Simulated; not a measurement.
# Thickness series of a TaC/SiC/TaN junction, part 4 of 7

Wanted: T(E), the conductance and its decay constant for TaC/SiC/TaN. The lower electrode is TaC rock salt(001), the upper one TaN rock salt(001); the barrier is SiC zinc blende(001) (Si and Si faces). In the first transport cell, after relaxation, the nearest pair of electrode and barrier is Ta–Si at 2.76 Å, at a slant, at the lower face and Ta–Si at 2.85 Å, at a slant, at the upper one. All share a net of side 3.097 Å, which strains the lower electrode by -2.2 %, the upper one by -0.9 % and the barrier by +0.0 %, against typed lattice constants near PBE's. The first steps treat the bulk electrodes alone.

PBE DFT, plane waves, PAW files (the session's first sound run).

So far, transmission at the Fermi level (a spin, zone mean): step 5 (transmission over a wide range of energy) 0.00290. Also channels of the lower lead: step 5 1.31.

### 6. Conductance on a fine mesh, atomic planes in the barrier 5, gap between the electrodes 9.3 Å

Level of this step: PBE DFT, plane waves, PAW files; ballistic transmission by layer matching between semi-infinite leads.

System of this step: TaC/SiC/TaN. The cell holds 53 atoms: 14 C, 24 Ta, 3 Si and 12 N. Its edges and angles: a = 3.097 Å, b = 3.097 Å, c = 72.493 Å, α = 90.0°, β = 90.0°, γ = 90.0°. Regions: left electrode, 24 atoms (12 C and 12 Ta); barrier, 5 atoms (3 Si and 2 C); right electrode, 24 atoms (12 N and 12 Ta). Vacuum lies along c.

The conductance needs T(E) within ten thermal energies of the Fermi level, on steps under 1.5 kT, and a finer mesh (26×26), since the current can rest on few wavevectors.

Input file input.yaml:

```yaml
crystal:
  lattice:
    - [3.097, 0.0, 0.0]
    - [0.0, 3.097, 0.0]
    - [0.0, 0.0, 72.4934355537]
  atoms:
    - { symbol: C, position: [0.5, 0.5, 0.0965604671] }
    - { symbol: Ta, position: [0.0, 0.0, 0.0965604671] }
    - { symbol: C, position: [0.0, 0.0, 0.1276626302] }
    - { symbol: Ta, position: [0.5, 0.5, 0.1276626302] }
    - { symbol: C, position: [0.5, 0.5, 0.1587647932] }
    - { symbol: Ta, position: [0.0, 0.0, 0.1587647932] }
    - { symbol: C, position: [0.0, 0.0, 0.1898669563] }
    - { symbol: Ta, position: [0.5, 0.5, 0.1898669563] }
    - { symbol: C, position: [0.5, 0.5, 0.2209691193] }
    - { symbol: Ta, position: [0.0, 0.0, 0.2209691193] }
    - { symbol: C, position: [0.0, 0.0, 0.2520712824] }
    - { symbol: Ta, position: [0.5, 0.5, 0.2520712824] }
    - { symbol: C, position: [0.5, 0.5, 0.2831734454] }
    - { symbol: Ta, position: [0.0, 0.0, 0.2831734454] }
    - { symbol: C, position: [0.0, 0.0, 0.3142756085] }
    - { symbol: Ta, position: [0.5, 0.5, 0.3142756085] }
    - { symbol: C, position: [0.5, 0.5, 0.3453777716] }
    - { symbol: Ta, position: [0.0, 0.0, 0.3453777716] }
    - { symbol: C, position: [0.0, 0.0, 0.3764799346] }
    - { symbol: Ta, position: [0.5, 0.5, 0.3764799346] }
    - { symbol: C, position: [0.5, 0.5, 0.4075820977] }
    - { symbol: Ta, position: [0.0, 0.0, 0.4075820977] }
    - { symbol: C, position: [0.0, 0.0, 0.4384718822] }
    - { symbol: Ta, position: [0.5, 0.5, 0.4389513253] }
    - { symbol: Si, position: [0.5, 0.0, 0.4705018446] }
    - { symbol: C, position: [0.0, 0.0, 0.4854775254] }
    - { symbol: Si, position: [0.0, 0.5, 0.5004937079] }
    - { symbol: C, position: [0.5, 0.5, 0.5154980978] }
    - { symbol: Si, position: [0.5, 0.0, 0.5310137101] }
    - { symbol: "N", position: [0.0, 0.0, 0.570040271] }
    - { symbol: Ta, position: [0.5, 0.5, 0.5640955412] }
    - { symbol: "N", position: [0.5, 0.5, 0.5977006562] }
    - { symbol: Ta, position: [0.0, 0.0, 0.5977006562] }
    - { symbol: "N", position: [0.0, 0.0, 0.6282745438] }
    - { symbol: Ta, position: [0.5, 0.5, 0.6282745438] }
    - { symbol: "N", position: [0.5, 0.5, 0.6588484315] }
    - { symbol: Ta, position: [0.0, 0.0, 0.6588484315] }
    - { symbol: "N", position: [0.0, 0.0, 0.6894223192] }
    - { symbol: Ta, position: [0.5, 0.5, 0.6894223192] }
    - { symbol: "N", position: [0.5, 0.5, 0.7199962069] }
    - { symbol: Ta, position: [0.0, 0.0, 0.7199962069] }
    - { symbol: "N", position: [0.0, 0.0, 0.7505700945] }
    - { symbol: Ta, position: [0.5, 0.5, 0.7505700945] }
    - { symbol: "N", position: [0.5, 0.5, 0.7811439822] }
    - { symbol: Ta, position: [0.0, 0.0, 0.7811439822] }
    - { symbol: "N", position: [0.0, 0.0, 0.8117178699] }
    - { symbol: Ta, position: [0.5, 0.5, 0.8117178699] }
    - { symbol: "N", position: [0.5, 0.5, 0.8422917575] }
    - { symbol: Ta, position: [0.0, 0.0, 0.8422917575] }
    - { symbol: "N", position: [0.0, 0.0, 0.8728656452] }
    - { symbol: Ta, position: [0.5, 0.5, 0.8728656452] }
    - { symbol: "N", position: [0.5, 0.5, 0.9034395329] }
    - { symbol: Ta, position: [0.0, 0.0, 0.9034395329] }
kpoints:
  mp_grid: { grid: [10, 10, 1] }
scf:
  occupations: { method: fermi_dirac, width: 0.1 }
  max_iter: 150
hamiltonian:
  xc: pbe
output:
  transmission:
    kmesh: [26, 26]
    e_range: [-0.26, 0.27]
    de: 0.0375
    leads: [[10, 12], [41, 43]]
```

On the command line:

```
dft run input.yaml --threads 4 --pin off --max-ram 12288MiB --backend cpu --events-out ev --progress --plain --runs-dir out
```

Numbers of over 12 decimals in the logs are rounded to 6 here.

Log:

```text
[...]
Crystal: 53 atoms, lattice volume = 695.314 Å³
Basis set: ecut = 420 eV, 13675 PW (Γ)
Bands: 273, of which v1, the nominal top of the filled ones, is band 220 counted from 1 (219 counted from 0)
Symmetry: 4 space group operations
[...]
k-points: 36 of 100
[...]
SCF iter   1: F=—  HF=-248433.303932 eV  |F-HF|=—  |Δ(HF+E_count)|=         —  Δρ=9.26e-3  dr2=2.36e2  ethr=1.77e-3  ⟨swp⟩=8.4  Hψ=47244  notcnv=0  defer=82
[...]
SCF iter   9: F=-248432.860870 eV  HF=-248432.860870 eV  |F-HF|=7.60e-8  |Δ(HF+E_count)|=   2.30e-9  Δρ=1.29e-6  dr2=9.63e-8  ethr=2.27e-11  ⟨swp⟩=16.2  Hψ=34058  notcnv=0
SCF 1 converged in 9 iterations: F = -248432.860870 eV  dr2 = 9.63e-8
[...]
transmission: 1235 of 12348 steps passed
transmission: 2470 of 12348 steps passed
[...]
transmission: 12348 of 12348 steps passed
SCF converged after 9 iterations
Free energy (F): -248432.860870 eV
[...]
Internal energy: -248432.240003 eV  (E = F + TS)
E sigma→0 (E₀):  -248432.550436 eV
Entropy (-TS):   -0.620867 eV (-11.714 meV/atom)
Fermi energy:    15.808533 eV
[...]
--- Band table (eV; the first three rows and the last of 36) ---
  k-point 0: bands = [... 216 lower, 14.0707, 14.1775, 14.1788, 14.1860, 14.2420, 14.2446, 14.2502, 14.4631, ... 49 higher]
  k-point 1: bands = [... 216 lower, 14.1852, 14.1954, 14.1985, 14.2485, 14.2700, 14.3844, 14.5125, 14.5164, ... 49 higher]
  k-point 2: bands = [... 216 lower, 14.8226, 14.8763, 14.9348, 14.9380, 15.0068, 15.0843, 15.1058, 15.1489, ... 49 higher]
  k-point 35: bands = [... 216 lower, 14.5498, 14.5710, 14.6524, 15.0437, 15.0533, 15.1954, 15.4798, 15.5870, ... 49 higher]
--- Transmission ---
  basis      : 89 plane waves across, 63 finite elements along
  points     : 196, standing for a mesh of 26 x 26
  filling    : by the input's occupations and mesh, since the crystals that have channels conduct as metals do. If one of these is a semiconductor, that mesh has misplaced its level
[...]
filled         : 60.2 meV under the level at which it is neutral
    channels       : 1.106509e0 a spin
    conductance    : 8.9788e14 S/m² at 300 K; may be off by some 0.0 % by where its bands' edges are placed, 7.0 % from the k-mesh, 3.5 % from the distance to neutral
    slowest decay  : 0.0583 /Å at (0.1154, 0.0769)
[...]
filled         : 1.8 meV over the level at which it is neutral
    channels       : 1.818047e0 a spin
[...]
slowest decay  : 0.0022 /Å at (0.4615, 0.3462)
  junction   : crystal 0 to crystal 1, 18.70 to 52.61 Å
    transmission   : 5.631145e-2 a spin
    conductance    : 4.5824e13 S/m² at 300 K (5.0061e13 on every other point, 4.5986e13 on every other energy)
    error estimate : 0.4 % from the energy spacing and 0.1 % from band edges of the leads and from resonances (wavevectors taken as independent; lower de), 21.4 % from the k-mesh, 4.5 % from the steps of its leads' Hamiltonians or their offsets (lay more layers), 8.0 % from the distance to neutral
    resistance     : 2.0926e-2 Ω µm² beyond half of each lead's own
```

Elapsed: 18 min, on 4 threads of Arm Neoverse V1, shared host; peak memory 6.7 GiB; 59 min of CPU time.

This step gave:

| Item | Value |
| --- | --- |
| free energy | -248432.8609 eV |
| Fermi energy | 15.81 eV |
| transmission at the Fermi level (a spin, zone mean) | 0.05631 |
| channels of the lower lead | 1.107 |
| channels of the upper lead | 1.818 |
| ballistic conductance of the lower lead | 8.98e14 S/m² |
| potential step in the upper lead | 3.1 meV |
| ballistic conductance of the upper lead | 1.47e15 S/m² |
| junction conductance | 4.58e13 S/m² |
| error estimates by source, in the log's order | 0.4, 0.1, 21.4, 4.5, 8 % |
| resistance-area product beyond the leads | 0.02093 Ω um² |

One spin. The transmission, zone mean by energy, zero at the Fermi level:

```
energy (eV)  transmission, zone mean
     -0.260                   0.0494
     -0.223                   0.0509
     -0.185                   0.0510
     -0.147                   0.0524
     -0.110                   0.0533
     -0.072                   0.0534
     -0.035                   0.0546
      0.003                   0.0563
      0.040                   0.0571
      0.077                   0.0604
      0.115                   0.0680
      0.152                   0.0855
      0.190                   0.0925
      0.228                    0.117
      0.265                    0.134
```

One spin. The open channels, zone mean by energy, zero at the Fermi level:

| energy (eV) | lower lead | upper lead |
| --- | --- | --- |
| -0.260 | 1.12 | 1.78 |
| -0.223 | 1.11 | 1.79 |
| -0.185 | 1.08 | 1.79 |
| -0.147 | 1.14 | 1.75 |
| -0.110 | 1.11 | 1.75 |
| -0.072 | 1.11 | 1.75 |
| -0.035 | 1.11 | 1.79 |
| 0.003 | 1.11 | 1.82 |
| 0.040 | 1.09 | 1.84 |
| 0.077 | 1.17 | 1.81 |
| 0.115 | 1.25 | 1.87 |
| 0.152 | 1.25 | 1.86 |
| 0.190 | 1.25 | 1.88 |
| 0.228 | 1.27 | 1.94 |
| 0.265 | 1.27 | 1.96 |

Transmission over k1 and k2. At 0.0025 eV from the Fermi level; zeros and values more than six decades under the largest are shown at that floor.

log10 of the mean of each cell; the least values stand at a floor. Values, 12 rows by 16 columns:
```
-2.1 -1.5 -1.3 -0.6 -0.4 -1.3 -1.2 -2.2 -6.0 -1.6 -1.1 -0.9 -0.3 -1.0 -1.2 -1.8
-1.2 -1.2 -0.7 -0.9 -1.6 -2.1 -1.5 -1.4 -2.4 -1.2 -1.8 -2.2 -1.3 -0.7 -0.7 -1.5
-0.9 -0.8 -0.7 -1.0 -1.6 -2.6 -2.7 -2.2 -2.4 -2.3 -3.0 -2.1 -1.3 -0.8 -0.7 -0.8
-0.8 -0.8 -1.0 -1.4 -2.1 -2.5 -3.3 -2.7 -2.5 -2.9 -3.0 -2.4 -1.8 -1.2 -0.9 -0.8
-2.2 -1.5 -2.0 -2.4 -2.2 -3.7 -3.8 -3.0 -3.1 -3.2 -4.8 -2.7 -2.1 -2.7 -1.7 -1.6
-6.0 -4.0 -3.1 -2.4 -1.9 -2.1 -2.6 -3.2 -3.4 -3.0 -2.6 -2.0 -2.0 -3.3 -3.3 -6.0
-6.0 -2.5 -2.5 -2.3 -1.9 -3.1 -2.6 -3.2 -3.2 -2.9 -2.7 -2.4 -1.8 -3.2 -2.4 -2.8
-1.4 -1.1 -1.5 -2.1 -2.6 -2.9 -4.1 -3.0 -2.9 -3.4 -3.6 -2.7 -2.4 -1.8 -1.3 -1.1
-0.7 -0.7 -0.8 -1.1 -1.8 -2.6 -2.8 -2.3 -2.4 -2.4 -2.9 -2.3 -1.5 -0.9 -0.7 -0.7
-1.1 -1.0 -0.8 -1.1 -1.6 -2.3 -2.2 -2.0 -2.3 -2.0 -2.3 -2.1 -1.4 -0.9 -0.8 -1.3
-1.5 -1.2 -0.8 -0.6 -0.9 -1.9 -1.1 -1.4 -3.0 -1.1 -1.3 -1.5 -0.6 -0.6 -0.8 -1.5
-2.1 -2.0 -1.7 -0.7 -0.2 -1.4 -1.8 -6.0 -6.0 -2.6 -1.5 -0.6 -0.3 -1.7 -1.7 -2.1
```
Columns: k1 (b1) from -0.5 to 0.462; rows upwards: k2 (b2) from -0.5 to 0.462.

G = 4.6e13 S/m² (1/G = 0.0218 Ω µm²). The largest error estimate is 21 %, from the mesh across the current. In the worse lead the potential repeats within 6 meV, which the program lets pass. By hand, Landauer's formula with T at one energy: G = (e²/h) ΣT / A = 3.874e-5 S × 0.113 / 9.591 Å² = 4.5e13 S/m², with T summed over both spins. The printed value averages T over the Fermi window and is 1.0 times this.

### 7. Conductance on a fine mesh, atomic planes in the barrier 7, gap between the electrodes 11.5 Å

System of this step: TaC/SiC/TaN. The cell holds 55 atoms: 15 C, 24 Ta, 4 Si and 12 N. Its edges and angles: a = 3.097 Å, b = 3.097 Å, c = 74.684 Å, α = 90.0°, β = 90.0°, γ = 90.0°. Regions: left electrode, 24 atoms (12 C and 12 Ta); barrier, 7 atoms (4 Si and 3 C); right electrode, 24 atoms (12 N and 12 Ta). Vacuum lies along c.

Barrier layers are added or taken out in the middle, and the relaxed faces stay.

Input file input.yaml:

```yaml
crystal:
  lattice:
    - [3.097, 0.0, 0.0]
    - [0.0, 3.097, 0.0]
    - [0.0, 0.0, 74.6835529903]
  atoms:
    - { symbol: C, position: [0.5, 0.5, 0.0937288027] }
    - { symbol: Ta, position: [0.0, 0.0, 0.0937288027] }
    - { symbol: C, position: [0.0, 0.0, 0.1239188855] }
    - { symbol: Ta, position: [0.5, 0.5, 0.1239188855] }
    - { symbol: C, position: [0.5, 0.5, 0.1541089684] }
    - { symbol: Ta, position: [0.0, 0.0, 0.1541089684] }
    - { symbol: C, position: [0.0, 0.0, 0.1842990512] }
    - { symbol: Ta, position: [0.5, 0.5, 0.1842990512] }
    - { symbol: C, position: [0.5, 0.5, 0.2144891341] }
    - { symbol: Ta, position: [0.0, 0.0, 0.2144891341] }
    - { symbol: C, position: [0.0, 0.0, 0.244679217] }
    - { symbol: Ta, position: [0.5, 0.5, 0.244679217] }
    - { symbol: C, position: [0.5, 0.5, 0.2748692998] }
    - { symbol: Ta, position: [0.0, 0.0, 0.2748692998] }
    - { symbol: C, position: [0.0, 0.0, 0.3050593827] }
    - { symbol: Ta, position: [0.5, 0.5, 0.3050593827] }
    - { symbol: C, position: [0.5, 0.5, 0.3352494655] }
    - { symbol: Ta, position: [0.0, 0.0, 0.3352494655] }
    - { symbol: C, position: [0.0, 0.0, 0.3654395484] }
    - { symbol: Ta, position: [0.5, 0.5, 0.3654395484] }
    - { symbol: C, position: [0.5, 0.5, 0.3956296312] }
    - { symbol: Ta, position: [0.0, 0.0, 0.3956296312] }
    - { symbol: C, position: [0.0, 0.0, 0.4256135636] }
    - { symbol: Ta, position: [0.5, 0.5, 0.426078947] }
    - { symbol: Si, position: [0.5, 0.0, 0.4567042378] }
    - { symbol: C, position: [0.0, 0.0, 0.4712407523] }
    - { symbol: Si, position: [0.0, 0.5, 0.4858165808] }
    - { symbol: C, position: [0.5, 0.5, 0.5005045497] }
    - { symbol: Si, position: [0.5, 0.0, 0.51512148] }
    - { symbol: C, position: [0.0, 0.0, 0.5297062604] }
    - { symbol: Si, position: [0.0, 0.5, 0.5447668727] }
    - { symbol: "N", position: [0.5, 0.5, 0.5826489681] }
    - { symbol: Ta, position: [0.0, 0.0, 0.5768785693] }
    - { symbol: "N", position: [0.0, 0.0, 0.6094982043] }
    - { symbol: Ta, position: [0.5, 0.5, 0.6094982043] }
    - { symbol: "N", position: [0.5, 0.5, 0.6391755036] }
    - { symbol: Ta, position: [0.0, 0.0, 0.6391755036] }
    - { symbol: "N", position: [0.0, 0.0, 0.6688528029] }
    - { symbol: Ta, position: [0.5, 0.5, 0.6688528029] }
    - { symbol: "N", position: [0.5, 0.5, 0.6985301022] }
    - { symbol: Ta, position: [0.0, 0.0, 0.6985301022] }
    - { symbol: "N", position: [0.0, 0.0, 0.7282074015] }
    - { symbol: Ta, position: [0.5, 0.5, 0.7282074015] }
    - { symbol: "N", position: [0.5, 0.5, 0.7578847008] }
    - { symbol: Ta, position: [0.0, 0.0, 0.7578847008] }
    - { symbol: "N", position: [0.0, 0.0, 0.7875620001] }
    - { symbol: Ta, position: [0.5, 0.5, 0.7875620001] }
    - { symbol: "N", position: [0.5, 0.5, 0.8172392994] }
    - { symbol: Ta, position: [0.0, 0.0, 0.8172392994] }
    - { symbol: "N", position: [0.0, 0.0, 0.8469165987] }
    - { symbol: Ta, position: [0.5, 0.5, 0.8469165987] }
    - { symbol: "N", position: [0.5, 0.5, 0.876593898] }
    - { symbol: Ta, position: [0.0, 0.0, 0.876593898] }
    - { symbol: "N", position: [0.0, 0.0, 0.9062711973] }
    - { symbol: Ta, position: [0.5, 0.5, 0.9062711973] }
kpoints:
  mp_grid: { grid: [10, 10, 1] }
scf:
  occupations: { method: fermi_dirac, width: 0.1 }
  max_iter: 150
hamiltonian:
  xc: pbe
output:
  transmission:
    kmesh: [26, 26]
    e_range: [-0.26, 0.27]
    de: 0.0375
    leads: [[10, 12], [43, 45]]
```

Log:

```text
[...]
Crystal: 55 atoms, lattice volume = 716.321 Å³
Basis set: ecut = 420 eV, 14113 PW (Γ)
Bands: 279, of which v1, the nominal top of the filled ones, is band 224 counted from 1 (223 counted from 0)
Symmetry: 4 space group operations
[...]
k-points: 36 of 100
[...]
SCF iter   1: F=—  HF=-249320.421375 eV  |F-HF|=—  |Δ(HF+E_count)|=         —  Δρ=8.76e-3  dr2=2.23e2  ethr=1.77e-3  ⟨swp⟩=8.1  Hψ=48615  notcnv=0  defer=88
[...]
SCF iter  10: F=-249320.013904 eV  HF=-249320.013904 eV  |F-HF|=6.75e-8  |Δ(HF+E_count)|=   1.17e-8  Δρ=1.10e-6  dr2=8.90e-8  ethr=2.23e-11  ⟨swp⟩=14.7  Hψ=33069  notcnv=0
SCF 1 converged in 10 iterations: F = -249320.013904 eV  dr2 = 8.90e-8
[...]
transmission: 1294 of 12936 steps passed
transmission: 2588 of 12936 steps passed
[...]
transmission: 12936 of 12936 steps passed
SCF converged after 10 iterations
Free energy (F): -249320.013904 eV
[...]
Internal energy: -249319.390649 eV  (E = F + TS)
E sigma→0 (E₀):  -249319.702277 eV
Entropy (-TS):   -0.623254 eV (-11.332 meV/atom)
Fermi energy:    15.651527 eV
[...]
--- Band table (eV; the first three rows and the last of 36) ---
  k-point 0: bands = [... 220 lower, 13.9142, 14.0209, 14.0220, 14.0334, 14.0851, 14.0930, 14.1312, 14.3061, ... 51 higher]
  k-point 1: bands = [... 220 lower, 14.0290, 14.0402, 14.0419, 14.0916, 14.1139, 14.2285, 14.3596, 14.3610, ... 51 higher]
  k-point 2: bands = [... 220 lower, 14.6656, 14.7196, 14.7788, 14.7802, 14.8502, 14.9276, 14.9491, 14.9927, ... 51 higher]
  k-point 35: bands = [... 220 lower, 14.3941, 14.4131, 14.4959, 14.8815, 14.9040, 15.0373, 15.3237, 15.4299, ... 51 higher]
--- Transmission ---
  basis      : 89 plane waves across, 66 finite elements along
  points     : 196, standing for a mesh of 26 x 26
[...]
filled         : 59.9 meV under the level at which it is neutral
    channels       : 1.106509e0 a spin
[...]
slowest decay  : 0.0582 /Å at (0.1154, 0.0769)
[...]
filled         : 1.2 meV over the level at which it is neutral
    channels       : 1.818047e0 a spin
[...]
slowest decay  : 0.0026 /Å at (0.4615, 0.3462)
  junction   : crystal 0 to crystal 1, 18.70 to 54.80 Å
    transmission   : 8.898093e-3 a spin
[...]
resistance     : 1.3355e-1 Ω µm² beyond half of each lead's own
```

Run time: 19 min. Hardware: 4 threads; peak memory 7 GiB.

This step gave:

```yaml
free_energy: -249320.0139 eV
fermi_energy: 15.65 eV
transmission_at_the_fermi_level_a_spin_zone_mean: 0.008898
potential_step_in_the_upper_lead: 3.3 meV
junction_conductance: 7.44e12 S/m²
error_estimates_by_source_in_the_log_s_order: 0.6, 0.1, 26.3, 5.9, 20.4 %
resistance_area_product_beyond_the_leads: 0.1336 Ω um²
```

One spin. Transmission, zone mean against energy, zero at the Fermi level:

```csv
energy (eV),"transmission, zone mean"
-0.260,0.00966
-0.223,0.00936
-0.185,0.00917
-0.147,0.00894
-0.110,0.00854
-0.072,0.00811
-0.035,0.00836
0.003,0.00890
0.040,0.00975
0.077,0.0110
0.115,0.0135
0.152,0.0176
0.190,0.0356
0.228,0.0482
0.265,0.0362
```

One spin. The open channels, zone mean by energy, zero at the Fermi level:

(Unchanged from step 6.)

Transmission over k1 and k2. At 0.0025 eV from the Fermi level; zeros and values more than six decades under the largest are shown at that floor.

log10 of the mean of each cell; the least values stand at a floor. Values, 12 rows by 16 columns:
```
-2.6 -1.8 -1.8 -1.5 -1.3 -1.9 -2.8 -3.5 -6.7 -3.1 -2.7 -1.5 -1.4 -1.8 -1.6 -2.0
-1.9 -1.7 -1.5 -1.7 -1.9 -2.8 -2.2 -2.2 -2.9 -2.0 -2.6 -2.3 -1.7 -1.7 -1.5 -1.9
-2.2 -1.8 -2.0 -2.4 -2.5 -3.3 -3.6 -3.1 -3.3 -3.1 -4.0 -2.9 -2.4 -2.4 -1.8 -1.9
-1.3 -1.4 -2.2 -2.5 -2.8 -3.2 -4.0 -3.4 -3.5 -3.6 -3.8 -3.0 -2.6 -2.6 -1.8 -1.3
-3.3 -2.5 -2.1 -2.9 -3.2 -4.3 -4.4 -3.8 -3.7 -3.9 -6.1 -3.6 -3.1 -2.4 -2.1 -2.7
-6.7 -4.0 -2.9 -3.3 -3.2 -3.2 -3.2 -3.8 -4.0 -3.6 -3.3 -3.2 -3.2 -3.0 -3.2 -6.7
-6.7 -3.0 -2.2 -3.1 -3.2 -4.0 -3.3 -3.8 -3.7 -3.6 -3.4 -3.8 -3.1 -2.5 -2.4 -3.8
-1.8 -1.8 -2.3 -2.7 -3.0 -3.5 -5.0 -4.1 -4.1 -4.5 -4.5 -3.2 -2.9 -2.5 -2.1 -1.7
-1.4 -1.4 -2.1 -2.4 -2.6 -3.2 -3.6 -3.1 -3.2 -3.1 -3.7 -3.0 -2.5 -2.5 -1.7 -1.4
-2.2 -2.0 -1.8 -2.3 -2.4 -3.3 -2.7 -2.4 -3.0 -2.3 -3.3 -2.8 -2.3 -2.2 -1.7 -2.3
-2.1 -1.6 -1.5 -1.4 -1.5 -2.3 -2.3 -2.4 -3.4 -2.2 -2.5 -1.8 -1.4 -1.5 -1.4 -1.7
-2.8 -2.1 -1.7 -1.8 -1.0 -1.8 -3.4 -6.7 -6.7 -4.6 -2.9 -1.2 -1.2 -2.0 -1.8 -2.5
```
Columns: k1 (b1) from -0.5 to 0.462; rows upwards: k2 (b2) from -0.5 to 0.462.

G = 7.4e12 S/m² (1/G = 0.134 Ω µm²), 0.16 times the step before of this kind. The largest error estimate is 26 %, from the mesh across the current. In the worse lead the potential repeats within 6 meV, which the program lets pass, though it still puts 5.9 % of error on the junction's conductance through them.

(Continued in part 5 of 7.)

[Logs are printed without paths, hosts, clocks, repeated set-up lines and the standing remarks that a program may print on its own settings, such as how far it seeks lower states.]

[Hosts, paths, dates, database ids (printed as entryN), source tags and the programs' standing remarks are cut or masked in the printed files.]
